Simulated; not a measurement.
# Screened interactions in SrMnO3 (cubic perovskite) (Pm-3m)

Aim: U, U′ and J for the Mn d shell of SrMnO3 (cubic perovskite) (Pm-3m).

Method: non-magnetic LDA, then constrained RPA, plane waves, PAW.

### 1. The starting structure

It takes space group Pm-3m (No. 221, cubic). The conventional cell has a = 3.704 Å, b = 3.704 Å, c = 3.704 Å, α = 90.00°, β = 90.00°, γ = 90.00°. Sr has 12 O at 2.62 Å nearest. Nearest to Mn lie 6 O at 1.85 Å. O has 2 Mn at 1.85 Å and 4 Sr at 2.62 Å nearest. Farther neighbours and most contacts between anions are not listed.

The structure was relaxed with LDA. The structure type comes from a generator and need not be one that this composition takes. The structure was generated from a model, not taken from a measurement. The runs that relaxed it are not among those shown. The program's search for lower electronic states was switched off, so nothing shows that the state found is the lowest. The default PAW set here is soft_2. Its files were made with PBE.

### 2. LDA bands and orbital weights

This step: DFT, LDA, plane waves, PAW.

The input, input.yaml:

```yaml
crystal:
  lattice:
    - [0.0, -3.70351262, 0.0]
    - [0.0, 0.0, 3.70351262]
    - [-3.70351262, 0.0, 0.0]
  atoms:
    - { symbol: Sr, position: [0.0, 0.0, 0.0] }
    - { symbol: Mn, position: [0.5, 0.5, 0.5] }
    - { symbol: O, position: [0.5, 0.5, 0.0] }
    - { symbol: O, position: [0.5, 0.0, 0.5] }
    - { symbol: O, position: [0.0, 0.5, 0.5] }
kpoints:
  mp_grid: { grid: [6, 6, 6] }
  band_path:
    path:
      - [[0.0, 0.0, 0.0], [0.0, 0.5, 0.0], [0.5, 0.5, 0.0], [0.0, 0.0, 0.0], [0.5, 0.5, 0.5], [0.0, 0.5, 0.0]]
      - [[0.5, 0.5, 0.5], [0.5, 0.5, 0.0]]
    npoints: 10
hamiltonian:
  xc: lda
scf:
  occupations: { method: gaussian, width: 0.08 }
  n_extra_bands: 19
  max_iter: 150
  lower_state_search: "off"
output:
  eigenvalues: true
  forces: true
  stress: true
  fatbands: true
  write_density: true
  write_potential: true
  elf: true
  volumetric_format: npy
```

On the command line:

```sh
dft run input.yaml --threads 4 --pin off --max-ram 9216MiB --backend cpu --events-out ev --progress --plain --runs-dir out
```

Numbers of over 12 decimals in the logs are rounded to 6 here.

Log:

```text
scf.n_extra_bands = 19 over 22 filled bands (N_el = 43.0): the run solves 41 bands
Engine: dft, aarch64-unknown-linux-gnu
Pseudopotentials: kind: paw
Pseudopotential: Sr, paw, valence charge 10, recommended cutoff 420 eV (normal), Sr.paw
Pseudopotential: Mn, paw, valence charge 15, recommended cutoff 420 eV (normal), Mn.paw
Pseudopotential: O, paw, valence charge 6, recommended cutoff 420 eV (normal), O.paw
Functional definition: SPW92
  exchange = slater_x
  correlation = pw_c
Crystal: 5 atoms, lattice volume = 50.797 Å³
Basis set: ecut = 420 eV, 1021 PW (Γ)
Bands: 41, of which v1, the nominal top of the filled ones, is band 22 counted from 1 (21 counted from 0)
Symmetry: 48 space group operations
Space group: Pm-3m (ITA 221), of the structure as read, at distance tolerance 3.7e-5 Å
k-points: 20 of 216
Non-local potential: Sr, projectors of the file, l = 0: 3, l = 1: 2, l = 2: 2
Non-local potential: Mn, projectors of the file, l = 0: 3, l = 1: 2, l = 2: 3, l = 3: 1
Non-local potential: O, projectors of the file, l = 0: 2, l = 1: 2, l = 2: 1
PAW form: soft (Blöchl's): semilocal exchange-correlation on the pseudo side does not see the compensation charge
PAW frozen core: Sr, regenerated for the run's functional, and the local potential with it (the file was generated under x = pbe(κ = 0.804, μ = 0.219515), c = pbe(β = 0.066725))
PAW frozen core: Mn, regenerated for the run's functional, and the local potential with it (the file was generated under x = pbe(κ = 0.804, μ = 0.219515), c = pbe(β = 0.066725))
PAW frozen core: O, regenerated for the run's functional, and the local potential with it (the file was generated under x = pbe(κ = 0.804, μ = 0.219515), c = pbe(β = 0.066725))
PAW one-centre angular grid: Sr, 110 points (default); XC on 64 Gauss nodes
PAW one-centre angular grid: Mn, 590 points (default); XC on 64 Gauss nodes
PAW one-centre angular grid: O, 110 points (default); XC on 64 Gauss nodes
Initial density: superposition of atomic densities (neutral atoms: chi_scale 0, normalization atom), corrected by the library's trained network
Initial wavefunctions: pseudopotential atomic-orbital guess
Functional: x = slater, c = lda
SCF iter   1: F=—  HF=-8955.129932 eV  |F-HF|=—  |Δ(HF+E_count)|=         —  Δρ=2.04e-2  dr2=1.87e-1  ethr=1.77e-3  ⟨swp⟩=7.8  Hψ=4015  notcnv=0  defer=176
preconditioner: auto → Kerker (q_TF=auto, 2.654 Å⁻¹)  [metal: Δε(μ)=0.028 eV  Ē_g=20.252 eV  σ=0.080 eV  W_gap=0.19  n_scr=18 (ndim 8)  ℏωp=29.9 eV  f_vac=0.000  D(μ)=10.55/eV (n_scr^D=202)]
SCF iter   2: F=—  HF=-8955.102222 eV  |F-HF|=—  |Δ(HF+E_count)|=   2.77e-2  Δρ=1.15e-2  dr2=6.60e-2  ethr=4.36e-4  ⟨swp⟩=1.9  Hψ=1082  notcnv=0  defer=202
SCF iter   3: F=—  HF=-8955.089609 eV  |F-HF|=—  |Δ(HF+E_count)|=   1.26e-2  Δρ=1.43e-3  dr2=5.40e-4  ethr=1.53e-4  ⟨swp⟩=2.1  Hψ=951  notcnv=0  defer=202
SCF iter   4: F=—  HF=-8955.089508 eV  |F-HF|=—  |Δ(HF+E_count)|=   1.01e-4  Δρ=4.04e-4  dr2=1.05e-4  ethr=1.26e-6  ⟨swp⟩=2.4  Hψ=892  notcnv=0  defer=202
SCF iter   5: F=—  HF=-8955.089487 eV  |F-HF|=—  |Δ(HF+E_count)|=   2.04e-5  Δρ=1.16e-4  dr2=1.59e-5  ethr=2.44e-7  ⟨swp⟩=1.4  Hψ=669  notcnv=0  defer=202
SCF iter   6: F=—  HF=-8955.089457 eV  |F-HF|=—  |Δ(HF+E_count)|=   3.04e-5  Δρ=3.66e-5  dr2=7.81e-7  ethr=3.70e-8  ⟨swp⟩=2.2  Hψ=824  notcnv=0  defer=202
SCF iter   7: F=-8955.089457 eV  HF=-8955.089457 eV  |F-HF|=1.69e-8  |Δ(HF+E_count)|=   1.37e-7  Δρ=7.65e-6  dr2=2.84e-8  ethr=2.33e-10  ⟨swp⟩=17.7  Hψ=6674  notcnv=0
SCF 1 converged in 7 iterations: F = -8955.089457 eV  dr2 = 2.84e-8
  greatest PAW one-centre occupation: 1.000 electrons in one spin orbital (limit 2), on the Mn atom at site 1 (counted from 0), in its partial waves of l = 0
NSCF: frozen V_eff on 62 k-points
SCF converged after 7 iterations
Free energy (F): -8955.089457 eV
Harris-Foulkes:  -8955.089457 eV  (|F-HF|=1.69e-8)
Internal energy: -8955.058117 eV  (E = F + TS)
E sigma→0 (E₀):  -8955.073787 eV
Entropy (-TS):   -0.031339 eV (-6.268 meV/atom)
Fermi energy:    12.953076 eV
--- Per-component energies (eV) ---
  E_band       = -247.879980
  E_kinetic    = 1081.176961
  E_local      = -3593.341112  (includes V_loc(G=0)·N_el)
  E_nonlocal   = 594.234135
  E_hartree    = 1351.605144
  E_xc         = -506.986759
  E_vxc        = -593.346733  (∫ρ·V_xc dr)
  E_paw        = -4273.654786  (= ΣΔE_a)
  E_vpaw       = -439.822061  (= ΣTr[D̂ρ^β])
  E_aug_tail   = 0.007568  (compensation charges beyond the density's cutoff)
  E_ewald      = -3609.068122
  E_core_change = 0.968853  (= ΣΔE_core)
  E_smearing   = -0.031339  (= −TS)
  E_closure    = -0.000000  (closes the sum)
  Σ components = -8955.089457   (vs F -8955.089457, Δ=0.00e0)
--- Forces (eV/Å), atoms counted from 1 ---
  atom   1  Sr     0.00000000    -0.00000000     0.00000000
  atom   2  Mn    -0.00000000     0.00000000     0.00000000
  atom   3  O     -0.00000000    -0.00000000    -0.00000000
  atom   4  O     -0.00000000     0.00000000    -0.00000000
  atom   5  O     -0.00000000     0.00000000    -0.00000000
  max |Σ_I F_I| component: 1.09e-28 eV/Å
--- Stress (GPa, compression-positive) ---
        0.106165       0.000000       0.000000
        0.000000       0.106165       0.000000
        0.000000      -0.000000       0.106165
  P = ⅓ Tr σ = 0.1062 GPa (1.062 kbar)
--- Band table (eV; the first three rows and the last of 20) ---
  k-point 0: bands = [... 18 lower, 11.0899, 11.0899, 11.1555, 11.1555, 11.1555, 13.0039, 13.0039, 17.2459, ... 15 higher]
  k-point 1: bands = [... 18 lower, 10.8197, 10.8197, 11.1097, 12.0549, 12.0549, 13.0139, 14.0030, 17.7857, ... 15 higher]
  k-point 2: bands = [... 18 lower, 10.6208, 10.6208, 11.1499, 12.9463, 12.9463, 13.0266, 15.1575, 18.9683, ... 15 higher]
  k-point 19: bands = [... 18 lower, 11.5930, 11.5930, 13.6751, 13.6751, 13.6751, 17.6621, 17.6621, 19.3490, ... 15 higher]
```

Wall time 2.4 s (4 threads of Arm Neoverse V2, shared host); peak memory 0.36 GiB.

Reading the cycles: dr2 is the Hartree energy of the density residual (eV), the measure of convergence; HF is the Harris–Foulkes estimate of the energy, which meets the free energy F at convergence.

Numbers from this step:

| Quantity | Value |
| --- | --- |
| pressure | 0.1062 GPa |

Electronic bands along the path, in eV, zero at the Fermi level:

```
    point  band 18  band 19  band 20  band 21  band 22  band 23  band 24  band 25
        Γ    -1.86    -1.86    -1.86    -1.80    -1.80    -1.80     0.05     0.05
  halfway    -3.28    -2.24    -2.24    -1.82    -0.41    -0.41     0.07     1.69
        X    -3.81    -2.42    -2.42    -1.78     0.08     0.35     0.35     2.64
  halfway    -3.49    -3.09    -2.19    -0.50     0.24     0.28     0.98     3.64
        M    -3.04    -3.04    -1.47     0.23     0.23     0.38     1.22     4.70
  halfway    -3.22    -2.92    -2.25    -0.50    -0.42    -0.31     0.85     2.69
        Γ    -1.86    -1.86    -1.86    -1.80    -1.80    -1.80     0.05     0.05
  halfway    -2.50    -2.50    -2.11    -0.28    -0.14    -0.14     2.67     2.67
        R    -1.36    -1.36    -1.36     0.72     0.72     0.72     4.71     4.71
  halfway    -2.54    -2.31    -2.06    -0.08     0.29     0.39     2.63     3.87
        X    -3.81    -2.42    -2.42    -1.78     0.08     0.35     0.35     2.64
jump to R    -1.36    -1.36    -1.36     0.72     0.72     0.72     4.71     4.71
  halfway    -2.15    -2.15    -1.42     0.44     0.44     0.54     3.14     4.71
        M    -3.04    -3.04    -1.47     0.23     0.23     0.38     1.22     4.70
```

Of the projections kept (Mn 3d, O 2p), the largest for each band there; the rest of the weight can lie on other orbitals:

```
point     band 18     band 19     band 20     band 21     band 22     band 23     band 24     band 25
    Γ  Mn 3d 0.99  Mn 3d 0.99  Mn 3d 0.99   O 2p 0.98   O 2p 0.98   O 2p 0.98  Mn 3d 0.84  Mn 3d 0.84
    X   O 2p 0.92   O 2p 0.98   O 2p 0.98  Mn 3d 1.00  Mn 3d 0.85  Mn 3d 0.60  Mn 3d 0.60  Mn 3d 0.57
    M   O 2p 0.94   O 2p 0.94   O 2p 0.99  Mn 3d 0.65  Mn 3d 0.65  Mn 3d 0.72  Mn 3d 0.71   O 2p 0.52
    Γ  Mn 3d 0.99  Mn 3d 0.99  Mn 3d 0.99   O 2p 0.98   O 2p 0.98   O 2p 0.98  Mn 3d 0.84  Mn 3d 0.84
    R   O 2p 1.00   O 2p 1.00   O 2p 1.00  Mn 3d 0.66  Mn 3d 0.66  Mn 3d 0.66   O 2p 0.52   O 2p 0.52
    X   O 2p 0.92   O 2p 0.98   O 2p 0.98  Mn 3d 1.00  Mn 3d 0.85  Mn 3d 0.60  Mn 3d 0.60  Mn 3d 0.57
```

ELF in the ac plane at fractional y = 0.500, with atoms of Mn and O within 0.2 Å of it. It is the smooth field of the valence electrons, not physical close to the nuclei.

Values, 14 rows by 14 columns, each cell a mean:
```
0.02 0.03 0.10 0.43 0.73 0.80 0.66 0.55 0.72 0.81 0.68 0.30 0.07 0.03
0.08 0.07 0.07 0.25 0.55 0.75 0.77 0.76 0.78 0.72 0.49 0.16 0.06 0.07
0.36 0.27 0.13 0.12 0.27 0.45 0.55 0.57 0.53 0.40 0.23 0.10 0.16 0.30
0.74 0.65 0.42 0.16 0.12 0.15 0.19 0.19 0.18 0.14 0.12 0.23 0.49 0.68
0.82 0.80 0.67 0.28 0.15 0.29 0.43 0.45 0.40 0.24 0.14 0.40 0.72 0.81
0.64 0.74 0.77 0.38 0.20 0.49 0.74 0.78 0.69 0.40 0.18 0.53 0.78 0.72
0.36 0.60 0.77 0.42 0.22 0.56 0.84 0.88 0.78 0.45 0.19 0.57 0.76 0.55
0.54 0.69 0.77 0.40 0.21 0.53 0.79 0.84 0.74 0.43 0.19 0.55 0.77 0.66
0.80 0.80 0.71 0.31 0.17 0.35 0.53 0.56 0.49 0.29 0.15 0.45 0.75 0.80
0.77 0.70 0.48 0.19 0.12 0.17 0.21 0.22 0.20 0.15 0.12 0.27 0.55 0.73
0.50 0.39 0.20 0.11 0.19 0.31 0.40 0.42 0.38 0.28 0.16 0.12 0.25 0.43
0.12 0.09 0.07 0.20 0.48 0.71 0.77 0.77 0.77 0.67 0.42 0.13 0.07 0.10
0.03 0.03 0.09 0.39 0.70 0.80 0.69 0.60 0.74 0.80 0.65 0.27 0.07 0.03
0.02 0.03 0.12 0.50 0.77 0.80 0.54 0.36 0.64 0.82 0.74 0.36 0.08 0.02
```
Columns run along a (3.7 Å), rows up along c (3.7 Å). Atoms in or near the plane, at fractional coordinates: Mn at (0.50, 0.50), O at (0.50, 0.00), O at (0.00, 0.50).

Electrostatic potential energy in the ac plane at fractional y = 0.500, with atoms of Mn and O within 0.2 Å of it. With pseudopotentials it is smooth inside the atoms' cores, unlike the true potential.

Ten even steps from '0' (-45 eV) to '9' (16 eV), each cell a mean:
```
99999521369999
99999744589999
99999987899999
99999766689999
56897522358986
23686200136853
01475100026741
12585200026842
45887421257975
89998755679999
99999887899999
99999854689999
99999521369999
99998410259999
```
Columns run along a (3.7 Å; values clipped at the 3rd and 97th percentile), rows up along c (3.7 Å). Atoms in or near the plane, at fractional coordinates: Mn at (0.50, 0.50), O at (0.50, 0.00), O at (0.00, 0.50).

[end of part 1 of 2]

[Paths, hosts, dates, memory and timing lines, banners, echoed tables and standing remarks are left out of the program output.]

[Logs are printed without paths, hosts, clocks, repeated set-up lines and the standing remarks that a program may print on its own settings, such as how far it seeks lower states.]

[Runs of the session that timed out or met a known fault of the program may be left out.]

[Hosts, paths, dates, database ids (printed as entryN), source tags and the programs' standing remarks are cut or masked in the printed files.]
